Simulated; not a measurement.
# The stack of Zr2NF2 MXene under 2H-WS2, upper layer turned by 180° under a gate, part 2 of 3

Wanted: Fermi level and gate voltage of the stack of Zr2NF2 MXene under 2H-WS2, upper layer turned by 180° as it is charged.

Plane-wave DFT, PBEsol-D3(BJ), built-in PAW.

So far. Step 2 (Relaxing the slab): The lattice constant a goes from 3.199 to 3.167 Å.

## Step 3: Gated layer, added electrons 0, start network

The slab is cut off from its images along the normal. A charged sheet stands for each gate, the layer takes the opposite charge, and a barrier ahead of the sheet keeps electrons from leaking to it. The uncharged case sets the zero; a dense mesh is needed because few carriers fill a small part of the zone.

The cell differs from the one that the last finished run ended in (c 53.010 → 51.720 Å).

File input.yaml:

```yaml
crystal:
  lattice:
    - [3.1673517345, 0.0, 0.0]
    - [-1.5836758673, 2.7430070648, 0.0]
    - [0.0, 0.0, 51.7203331182]
  atoms:
    - { symbol: F, position: [0.3333333333, 0.6666666667, 0.3963624896] }
    - { symbol: Zr, position: [0.6666666667, 0.3333333333, 0.4225166411] }
    - { symbol: "N", position: [0.0, 0.0, 0.4459431319] }
    - { symbol: Zr, position: [0.3333333333, 0.6666666667, 0.4693372963] }
    - { symbol: F, position: [0.6666666667, 0.3333333333, 0.4950258007] }
    - { symbol: S, position: [0.0, 0.0, 0.5436178641] }
    - { symbol: W, position: [0.3333333333, 0.6666666667, 0.573561896] }
    - { symbol: S, position: [0.0, 0.0, 0.6036375104] }
  periodic: [true, true, false]
  symmetry: { detect: true }
kpoints:
  mp_grid: { grid: [42, 42, 1] }
  band_path:
    path: [[0, 0, 0], [0.5, 0, 0], [0.33333333, 0.33333333, 0], [0, 0, 0]]
    npoints: 16
hamiltonian:
  xc: pbesol
  dispersion: d3bj
scf:
  occupations: { method: fermi_dirac, width: 0.05 }
  convergence: { dr2_threshold: 1.0e-10 }
output:
  forces: true
  eigenvalues: true
  dos: { projected: true, e_range: [-3, 3], de: 0.01 }
  write_potential: true
  write_density: true
  volumetric_format: npy
  elf: true
external_charges:
  - { charge: 0, barrier: 10, axis: 3, height: 34.22, sigma: 0.25 }
```

Started as:

```sh
dft run input.yaml --threads 4 --pin off --max-ram 12288MiB --backend cpu --events-out ev --progress --plain --runs-dir out
```

Numbers of over 12 decimals in the logs are rounded to 6 here.

Log:

```text
[...]
Crystal: 8 atoms, lattice volume = 449.350 Å³
Basis set: ecut = 420 eV, 8705 PW (Γ), exchange–correlation on 48×48×720 points (8 copies of the dense FFT grid, shifted against one another)
Bands: 43, of which v1, the nominal top of the filled ones, is band 35 counted from 1 (34 counted from 0)
Symmetry: 6 space group operations
[...]
k-points: 169 of 1764 (time reversal used)
[...]
SCF iter   1: F=—  HF=-22274.944756 eV  |F-HF|=—  |Δ(HF+E_count)|=         —  Δρ=6.13e-3  dr2=3.27e-1  ethr=1.77e-3  ⟨swp⟩=14.7  Hψ=56477  notcnv=0
[...]
SCF iter  13: F=-22274.904054 eV  HF=-22274.904054 eV  |F-HF|=2.22e-10  |Δ(HF+E_count)|=   2.64e-9  Δρ=7.15e-8  dr2=2.10e-11  ethr=1.00e-12  ⟨swp⟩=22.5  Hψ=74331  notcnv=0
SCF 1 converged in 13 iterations: F = -22274.904054 eV  dr2 = 2.10e-11
[...]
NSCF: frozen V_eff on 49 k-points
[...]
SCF converged after 13 iterations
Free energy (F): -22274.904054 eV
[...]
Internal energy: -22274.893732 eV  (E = F + TS)
E sigma→0 (E₀):  -22274.898893 eV
Entropy (-TS):   -0.010323 eV (-1.290 meV/atom)
Fermi energy:    -3.784206 eV
[...]
--- Forces (eV/Å), atoms and charges each counted from 1 ---
  atom   1  F     -0.00000000     0.00000000    -0.00570875
  atom   2  Zr     0.00000000     0.00000000     0.10439930
  atom   3  N     -0.00000000     0.00000000    -0.00175493
  atom   4  Zr    -0.00000000     0.00000000    -0.12423261
  atom   5  F      0.00000000     0.00000000     0.02803171
  atom   6  S     -0.00000000    -0.00000000    -0.01060824
  atom   7  W      0.00000000     0.00000000    -0.00124124
  atom   8  S      0.00000000    -0.00000000    -0.00733421
  external charge   1     0.00000000     0.00000000     0.01844756
  max |Σ_I F_I| component, the external charges' with the atoms': 1.42e-6 eV/Å
--- Band table (eV; the first three rows and the last of 169) ---
  k-point 0: bands = [... 31 lower, -7.2592, -5.5785, -4.1575, -4.1575, -4.1128, -2.6659, -2.6659, -2.4497, ... 4 higher]
  k-point 1: bands = [... 31 lower, -7.2040, -5.5832, -4.1911, -4.1443, -4.1089, -2.6779, -2.6464, -2.4842, ... 4 higher]
  k-point 2: bands = [... 31 lower, -7.1050, -5.5981, -4.2884, -4.1047, -4.0930, -2.7097, -2.5895, -2.5670, ... 4 higher]
  k-point 168: bands = [... 31 lower, -7.9343, -5.6033, -3.9240, -3.7859, -3.5451, -3.5170, -2.1672, -1.8796, ... 4 higher]
```

It took 2 min on 4 threads of Intel Xeon 6975P-C (Granite Rapids), shared host; peak memory 2.4 GiB.

This step gave:

```yaml
energy_at_zero_smearing: -22274.8989 eV
potential_beyond_the_upper_barrier_and_gate_less_the_barrier_from_the_fermi_level: 3.897 eV
```

Running mean over a fixed 2.7 Å (it still follows the layers) of the planar mean; beyond a gate it holds the 10 eV model barrier. Electron's electrostatic potential energy less the Fermi level against z:

| z (Å) | electron's electrostatic potential energy less the Fermi level (eV) |
| --- | --- |
| 4 | 3.67 |
| 5 | 3.67 |
| 6 | 3.67 |
| 7 | 3.67 |
| 8 | 3.67 |
| 9 | 3.67 |
| 10 | 3.67 |
| 11 | 3.67 |
| 12 | 3.67 |
| 13 | 3.67 |
| 14 | 3.67 |
| 15 | 3.67 |
| 16 | 3.67 |
| 17 | 3.67 |
| 18 | 3.65 |
| 19 | 2.45 |
| 20 | -1.93 |
| 21 | -9.68 |
| 22 | -12.8 |
| 23 | -14.3 |
| 24 | -13.0 |
| 25 | -10.4 |
| 26 | -3.29 |
| 27 | -2.51 |
| 28 | -6.31 |
| 29 | -12.6 |
| 30 | -12.7 |
| 31 | -8.87 |
| 32 | -2.43 |
| 33 | 3.08 |
| 34 | 8.03 |
| 35 | 11.7 |
| 36 | 13.9 |
| 37 | 13.9 |
| 38 | 13.9 |
| 39 | 13.9 |
| 40 | 13.9 |
| 41 | 13.9 |
| 42 | 13.9 |
| 43 | 13.9 |
| 44 | 13.9 |
| 45 | 13.9 |
| 46 | 13.9 |
| 47 | 13.9 |

The density of states has structure finer than the step of the table below, so its rows give means over 0.1 eV, whole bins alone (the curve runs from -3 to 1.72 eV). Peaks (eV: height): -2.71: 5.95, 0.53: 5.00, 0.98: 8.65, 1.17: 8.72, 1.47: 10.9, 1.57: 12.4, 1.69: 12.1.

Density of states against energy, zero at the Fermi level; means over each step:

energy (eV), density of states (states/eV a cell) and a bar:
```
     -2.9        1.9 ####
     -2.8        2.8 #######
     -2.7        4.3 ###########
     -2.6        3.2 ########
     -2.5        2.9 #######
     -2.4        2.5 ######
     -2.3        2.3 #####
     -2.2        2.1 #####
     -2.1        1.9 ####
     -2.0        1.8 ####
     -1.9        1.9 ####
     -1.8        1.5 ###
     -1.7        1.0 ##
     -1.6        1.1 ##
     -1.5        1.4 ###
     -1.4        1.0 #
     -1.3        0.8 #
     -1.2        0.6 
     -1.1        0.6 
     -1.0        0.5 
     -0.9        0.7 #
     -0.8        1.1 ##
     -0.7        1.2 ##
     -0.6        1.2 ##
     -0.5        1.3 ###
     -0.4        1.5 ###
     -0.3        1.7 ####
     -0.2        1.4 ###
     -0.1        1.2 ##
      0.0        1.2 ##
      0.1        1.3 ##
      0.2        1.4 ###
      0.3        2.3 #####
      0.4        3.2 ########
      0.5        4.1 ###########
      0.6        3.7 #########
      0.7        4.1 ###########
      0.8        4.1 ###########
      0.9        6.1 #################
      1.0        7.3 ####################
      1.1        5.3 ##############
      1.2        5.9 ################
      1.3        4.2 ###########
      1.4        3.8 ##########
      1.5        8.0 ######################
      1.6       10.6 ##############################
```

Projected DOS per atom over height of the atomic layer and energy from the Fermi level. Layers: F Zr N Zr F S W S from below.

Values in states/eV, 22 rows by 8 columns, each cell a mean:
```
0.22 2.84 0.50 2.68 0.20 0.52 1.95 0.51
0.06 1.15 0.25 1.15 0.06 0.33 1.93 0.36
0.05 0.83 0.32 0.85 0.05 0.53 1.95 0.54
0.03 0.45 0.11 0.49 0.04 0.94 3.61 0.96
0.03 0.41 0.07 0.43 0.03 0.51 2.03 0.55
0.03 0.42 0.06 0.47 0.04 0.51 1.72 0.56
0.03 0.42 0.05 0.44 0.03 0.27 0.98 0.30
0.03 0.49 0.06 0.49 0.03 0.01 0.20 0.01
0.03 0.53 0.05 0.52 0.03 0.00 0.03 0.00
0.05 0.73 0.05 0.73 0.05 0.00 0.00 0.00
0.04 0.59 0.05 0.59 0.04 0.00 0.00 0.00
0.03 0.50 0.04 0.50 0.03 0.00 0.00 0.00
0.02 0.26 0.03 0.26 0.02 0.00 0.00 0.00
0.02 0.27 0.03 0.27 0.02 0.00 0.00 0.00
0.04 0.41 0.05 0.40 0.04 0.00 0.00 0.00
0.05 0.50 0.06 0.49 0.05 0.00 0.00 0.00
0.04 0.41 0.04 0.41 0.04 0.09 0.37 0.08
0.04 0.38 0.04 0.39 0.04 0.14 0.69 0.13
0.03 0.37 0.03 0.37 0.04 0.19 0.93 0.19
0.03 0.35 0.03 0.35 0.04 0.31 1.27 0.31
0.03 0.34 0.02 0.34 0.04 0.48 1.94 0.48
0.03 0.32 0.01 0.32 0.03 0.21 0.86 0.21
```
Columns: height of the atomic layer (Å) from 20.5 to 31.2 (not evenly spaced); rows upwards: energy from the Fermi level (eV) from -2.98 to 1.72.

The electronic bands at the labelled points (eV, zero at the Fermi level):

```csv
point,band 31,band 32,band 33,band 34,band 35,band 36,band 37,band 38
Γ,-3.48,-3.48,-1.79,-0.37,-0.37,-0.33,1.12,1.12
halfway,-3.87,-3.40,-2.68,-2.10,0.35,0.58,0.80,0.96
M,-3.89,-3.11,-3.08,-2.75,1.09,1.16,1.56,2.20
halfway,-4.63,-3.91,-2.27,-2.09,0.76,1.33,1.37,1.82
K,-5.08,-4.15,-1.82,-0.14,0.00,0.24,0.27,1.62
halfway,-4.14,-3.12,-2.70,-1.49,-0.88,0.28,1.04,1.22
Γ,-3.48,-3.48,-1.79,-0.37,-0.37,-0.33,1.12,1.12
```

Force by atom:

```
atom  x (eV/Å)  y (eV/Å)  z (eV/Å)   size
  F1     0.000     0.000    -0.006  0.006
 Zr2     0.000     0.000     0.104  0.104
  N3     0.000     0.000    -0.002  0.002
 Zr4     0.000     0.000    -0.124  0.124
  F5     0.000     0.000     0.028  0.028
  S6     0.000     0.000    -0.011  0.011
  W7     0.000     0.000    -0.001  0.001
  S8     0.000     0.000    -0.007  0.007
```

ELF in the ca plane at fractional y = 0.667, with atoms of F and Zr and W within 0.2 Å of it. It is the smooth field of the valence electrons, not physical close to the nuclei.

Ten even steps from '0' (0.00) to '9' (0.81), each cell a mean:
```
02542376421136510389987433589998631000000000
02552377421146520389987433589998631000000000
21232353233113310267874233368876410000000000
84112322699720000024543687435431000000000000
97213325955961000001225846832210000000000000
98213326945961000001225735832210000000000000
95112323799830000023443688534431000000000000
31122343244212200257874333367775310000000000
```
Columns run along c (16.0 Å, from fractional 0.40 to 0.71 of the cell), rows up along a (3.2 Å). Atoms in or near the plane, at fractional coordinates: Zr at (0.47, 0.33), W at (0.57, 0.33).

Electrostatic potential energy in the ca plane at fractional y = 0.667, with atoms of F and Zr and W within 0.2 Å of it. With pseudopotentials it is smooth inside the atoms' cores, unlike the true potential.

Values in eV, 5 rows by 16 columns, each cell a mean:
```
  0   0   0   0   0  -1  -7 -21 -10  -6  -7  -3  -1 -10  -8  -7
  0   0   0   0   0  -1  -7 -15  -8 -13 -14  -3  -1  -6 -10 -18
  0   0   0   0   0 -10 -29  -7  -7 -44 -45  -6  -1  -2 -24 -58
  0   0   0   0   0 -15 -39  -5  -7 -51 -52  -7  -1  -2 -29 -65
  0   0   0   0   0  -2 -10 -11  -7 -22 -23  -4  -1  -4 -13 -32
```
Columns run along c (16.0 Å, from fractional 0.28 to 0.59 of the cell; values clipped at the 3rd and 97th percentile), rows up along a (3.2 Å). Atoms in or near the plane, at fractional coordinates: F at (0.40, 0.33), Zr at (0.47, 0.33), W at (0.57, 0.33).

Valence density in the ca plane at fractional y = 0.667, with atoms of F and Zr and W within 0.2 Å of it. It is the smooth field of the valence electrons, not physical close to the nuclei.

Values in units of 1e0 e/Å³, 5 rows by 16 columns, each cell a mean:
```
0.0 0.0 0.0 0.0 0.0 0.0 0.1 0.7 0.6 0.3 0.2 0.3 0.1 0.4 0.5 0.3
0.0 0.0 0.0 0.0 0.0 0.1 0.3 0.5 0.4 0.5 0.4 0.2 0.1 0.3 0.5 0.7
0.0 0.0 0.0 0.0 0.0 1.1 3.6 0.2 0.2 2.2 2.2 0.1 0.0 0.1 1.2 3.9
0.0 0.0 0.0 0.0 0.0 1.7 5.8 0.2 0.2 2.6 2.7 0.1 0.0 0.1 1.5 4.7
0.0 0.0 0.0 0.0 0.0 0.2 0.7 0.3 0.3 0.9 0.9 0.1 0.0 0.2 0.6 1.5
```
Columns run along c (16.0 Å, from fractional 0.28 to 0.59 of the cell), rows up along a (3.2 Å). Atoms in or near the plane, at fractional coordinates: F at (0.40, 0.33), Zr at (0.47, 0.33), W at (0.57, 0.33).

There is no gap.

## Step 4: Gated layer, added electrons 0.5×10¹³ per cm², start atoms

input.yaml, as its differences from that of step 3:

```diff
@@ -16,7 +16,5 @@
   symmetry: { detect: true }
+total_charge: -0.004344
 kpoints:
   mp_grid: { grid: [42, 42, 1] }
-  band_path:
-    path: [[0, 0, 0], [0.5, 0, 0], [0.33333333, 0.33333333, 0], [0, 0, 0]]
-    npoints: 16
 hamiltonian:
@@ -30,3 +28,2 @@
   eigenvalues: true
-  dos: { projected: true, e_range: [-3, 3], de: 0.01 }
   write_potential: true
@@ -34,4 +31,4 @@
   volumetric_format: npy
-  elf: true
 external_charges:
   - { charge: 0, barrier: 10, axis: 3, height: 34.22, sigma: 0.25 }
+  - { charge: 0.004344, axis: 3, height: 35.72, sigma: 0.42 }
```

Log:

```text
[...]
Crystal: 8 atoms, lattice volume = 449.350 Å³
Basis set: ecut = 420 eV, 8705 PW (Γ), exchange–correlation on 48×48×720 points (8 copies of the dense FFT grid, shifted against one another)
Bands: 43, of which v1, the nominal top of the filled ones, is band 35 counted from 1 (34 counted from 0)
Symmetry: 6 space group operations
[...]
k-points: 169 of 1764 (time reversal used)
[...]
SCF iter   1: F=—  HF=-22279.268733 eV  |F-HF|=—  |Δ(HF+E_count)|=         —  Δρ=4.67e-2  dr2=2.37e1  ethr=3.10e-3  ⟨swp⟩=13.5  Hψ=56145  notcnv=0  defer=20
[...]
SCF iter  19: F=-22274.920270 eV  HF=-22274.920270 eV  |F-HF|=8.73e-11  |Δ(HF+E_count)|=  1.46e-11  Δρ=3.58e-8  dr2=8.22e-12  ethr=1.00e-12  ⟨swp⟩=27.9  Hψ=76595  notcnv=0
SCF 1 converged in 19 iterations: F = -22274.920270 eV  dr2 = 8.22e-12
[...]
SCF converged after 19 iterations
Free energy (F): -22274.920270 eV
[...]
Internal energy: -22274.909668 eV  (E = F + TS)
E sigma→0 (E₀):  -22274.914969 eV
Entropy (-TS):   -0.010602 eV (-1.325 meV/atom)
Fermi energy:    -3.610108 eV
[...]
--- Forces (eV/Å), atoms and charges each counted from 1 ---
  atom   1  F     -0.00000000     0.00000000    -0.00568839
  atom   2  Zr     0.00000000     0.00000000     0.10555378
  atom   3  N     -0.00000000    -0.00000000    -0.00226398
  atom   4  Zr    -0.00000000     0.00000000    -0.13157841
  atom   5  F      0.00000000     0.00000000     0.03502802
  atom   6  S      0.00000000    -0.00000000    -0.00611799
  atom   7  W      0.00000000     0.00000000     0.00187065
  atom   8  S      0.00000000    -0.00000000    -0.01571564
  external charge   1     0.00000000     0.00000000     0.01910940
  external charge   2     0.00000000     0.00000000    -0.00019620
  max |Σ_I F_I| component, the external charges' with the atoms': 1.23e-6 eV/Å
--- Band table (eV; the first three rows and the last of 169) ---
  k-point 0: bands = [... 31 lower, -7.1117, -5.4337, -3.9839, -3.9839, -3.9396, -2.5190, -2.5190, -2.3035, ... 4 higher]
  k-point 1: bands = [... 31 lower, -7.0577, -5.4383, -4.0175, -3.9707, -3.9357, -2.5310, -2.4995, -2.3371, ... 4 higher]
  k-point 2: bands = [... 31 lower, -6.9599, -5.4531, -4.1149, -3.9312, -3.9197, -2.5627, -2.4426, -2.4204, ... 4 higher]
  k-point 168: bands = [... 31 lower, -7.7910, -5.4553, -3.7509, -3.6363, -3.3716, -3.3439, -2.0229, -1.7069, ... 4 higher]
```

Elapsed: 2.1 min, on 4 threads; peak memory 2.4 GiB.

This step gave:

```yaml
energy_at_zero_smearing: -22274.9150 eV
potential_beyond_the_upper_barrier_and_gate_less_the_barrier_from_the_fermi_level: 3.549 eV
```

Force by atom:

```
atom  x (eV/Å)  y (eV/Å)  z (eV/Å)   size
  F1     0.000     0.000    -0.006  0.006
 Zr2     0.000     0.000     0.106  0.106
  N3     0.000     0.000    -0.002  0.002
 Zr4     0.000     0.000    -0.132  0.132
  F5     0.000     0.000     0.035  0.035
  S6     0.000     0.000    -0.006  0.006
  W7     0.000     0.000     0.002  0.002
  S8     0.000     0.000    -0.016  0.016
```

Against the uncharged case this takes +0.35 V.

## Step 5: Gated layer, added electrons -0.5×10¹³ per cm², start atoms

input.yaml, as its differences from that of step 4:

```diff
@@ -16,3 +16,3 @@
   symmetry: { detect: true }
-total_charge: -0.004344
+total_charge: 0.004344
 kpoints:
@@ -33,2 +33,2 @@
   - { charge: 0, barrier: 10, axis: 3, height: 34.22, sigma: 0.25 }
-  - { charge: 0.004344, axis: 3, height: 35.72, sigma: 0.42 }
+  - { charge: -0.004344, axis: 3, height: 35.72, sigma: 0.42 }
```

Log:

```text
[...]
Crystal: 8 atoms, lattice volume = 449.350 Å³
Basis set: ecut = 420 eV, 8705 PW (Γ), exchange–correlation on 48×48×720 points (8 copies of the dense FFT grid, shifted against one another)
Bands: 43, of which v1, the nominal top of the filled ones, is band 34 counted from 1 (33 counted from 0)
Symmetry: 6 space group operations
[...]
k-points: 169 of 1764 (time reversal used)
[...]
--- Band table (eV; the first three rows and the last of 169) ---
  k-point 0: bands = [... 30 lower, -7.4038, -7.4038, -5.7207, -4.3346, -4.3346, -4.2895, -2.8101, -2.8101, ... 5 higher]
  k-point 1: bands = [... 30 lower, -7.4199, -7.3475, -5.7254, -4.3682, -4.3214, -4.2856, -2.8222, -2.7906, ... 5 higher]
  k-point 2: bands = [... 30 lower, -7.4669, -7.2474, -5.7404, -4.4654, -4.2818, -4.2696, -2.8540, -2.7337, ... 5 higher]
  k-point 168: bands = [... 30 lower, -9.0073, -8.0749, -5.7484, -4.1007, -3.9325, -3.7222, -3.6936, -2.3090, ... 5 higher]
[key lines of the parts left out:]
SCF converged after 17 iterations
Free energy (F): -22274.886406 eV
Fermi energy:    -3.962021 eV
```

Elapsed: 2 min, on 4 threads; peak memory 2.4 GiB.

Against the uncharged case this takes -0.36 V.

## Step 6: Gated layer, added electrons 2×10¹³ per cm², start atoms

input.yaml, as its differences from that of step 5:

```diff
@@ -16,3 +16,3 @@
   symmetry: { detect: true }
-total_charge: 0.004344
+total_charge: -0.017376
 kpoints:
@@ -33,2 +33,2 @@
   - { charge: 0, barrier: 10, axis: 3, height: 34.22, sigma: 0.25 }
-  - { charge: -0.004344, axis: 3, height: 35.72, sigma: 0.42 }
+  - { charge: 0.017376, axis: 3, height: 35.72, sigma: 0.42 }
```

Log:

```text
[...]
Crystal: 8 atoms, lattice volume = 449.350 Å³
Basis set: ecut = 420 eV, 8705 PW (Γ), exchange–correlation on 48×48×720 points (8 copies of the dense FFT grid, shifted against one another)
Bands: 43, of which v1, the nominal top of the filled ones, is band 35 counted from 1 (34 counted from 0)
Symmetry: 6 space group operations
[...]
k-points: 169 of 1764 (time reversal used)
[...]
--- Band table (eV; the first three rows and the last of 169) ---
  k-point 0: bands = [... 31 lower, -6.6620, -4.9928, -3.4752, -3.4752, -3.4316, -2.0717, -2.0717, -1.8571, ... 4 higher]
  k-point 1: bands = [... 31 lower, -6.6117, -4.9973, -3.5088, -3.4620, -3.4277, -2.0838, -2.0524, -1.8898, ... 4 higher]
  k-point 2: bands = [... 31 lower, -6.5180, -5.0117, -3.6063, -3.4224, -3.4118, -2.1158, -1.9960, -1.9736, ... 4 higher]
  k-point 168: bands = [... 31 lower, -7.3541, -5.0042, -3.2431, -3.1804, -2.8629, -2.8362, -1.5839, -1.2003, ... 4 higher]
[key lines of the parts left out:]
SCF converged after 18 iterations
Free energy (F): -22274.960545 eV
Fermi energy:    -3.100173 eV
```

Elapsed: 2.1 min, on 4 threads; peak memory 2.4 GiB; 8.2 min of CPU time.

Against the uncharged case this takes +1.37 V.

## Step 7: Gated layer, added electrons -2×10¹³ per cm², start atoms

input.yaml, as its differences from that of step 6:

```diff
@@ -16,3 +16,3 @@
   symmetry: { detect: true }
-total_charge: -0.017376
+total_charge: 0.017376
 kpoints:
@@ -33,2 +33,2 @@
   - { charge: 0, barrier: 10, axis: 3, height: 34.22, sigma: 0.25 }
-  - { charge: 0.017376, axis: 3, height: 35.72, sigma: 0.42 }
+  - { charge: -0.017376, axis: 3, height: 35.72, sigma: 0.42 }
```

Log:

```text
[...]
Crystal: 8 atoms, lattice volume = 449.350 Å³
Basis set: ecut = 420 eV, 8705 PW (Γ), exchange–correlation on 48×48×720 points (8 copies of the dense FFT grid, shifted against one another)
Bands: 43, of which v1, the nominal top of the filled ones, is band 34 counted from 1 (33 counted from 0)
Symmetry: 6 space group operations
[...]
k-points: 169 of 1764 (time reversal used)
[...]
--- Band table (eV; the first three rows and the last of 169) ---
  k-point 0: bands = [... 30 lower, -7.7753, -7.7753, -6.0895, -4.9321, -4.9321, -4.8837, -3.2179, -3.1820, ... 5 higher]
  k-point 1: bands = [... 30 lower, -7.7913, -7.7175, -6.0943, -4.9655, -4.9189, -4.8799, -3.1960, -3.1863, ... 5 higher]
  k-point 2: bands = [... 30 lower, -7.8383, -7.6158, -6.1093, -5.0625, -4.8793, -4.8641, -3.2290, -3.1132, ... 5 higher]
  k-point 168: bands = [... 30 lower, -9.3753, -8.4390, -6.1209, -4.6945, -4.3218, -4.3051, -4.2879, -2.6781, ... 5 higher]
[key lines of the parts left out:]
SCF converged after 18 iterations
Free energy (F): -22274.824184 eV
Fermi energy:    -4.564460 eV
```

Wall time 2.2 min (4 threads); peak memory 2.5 GiB.

Against the uncharged case this takes -1.56 V.

(Continued in part 3 of 3.)

[Logs are printed without paths, hosts, clocks, repeated set-up lines and the standing remarks that a program may print on its own settings, such as how far it seeks lower states.]

[Hosts, paths, dates, database ids (printed as entryN), source tags and the programs' standing remarks are cut or masked in the printed files.]

[Maps of the electrostatic potential energy from the program leave out the sawtooth potential of an applied field or a dipole correction, so their vacuum need not be flat; planar profiles and work functions include it.]

[The density of states shown here was stored with 400 of the rows of the run's finer table, so its peaks can read low, often by over a quarter, or be missed, and its means over a window can be off by a tenth or more.]
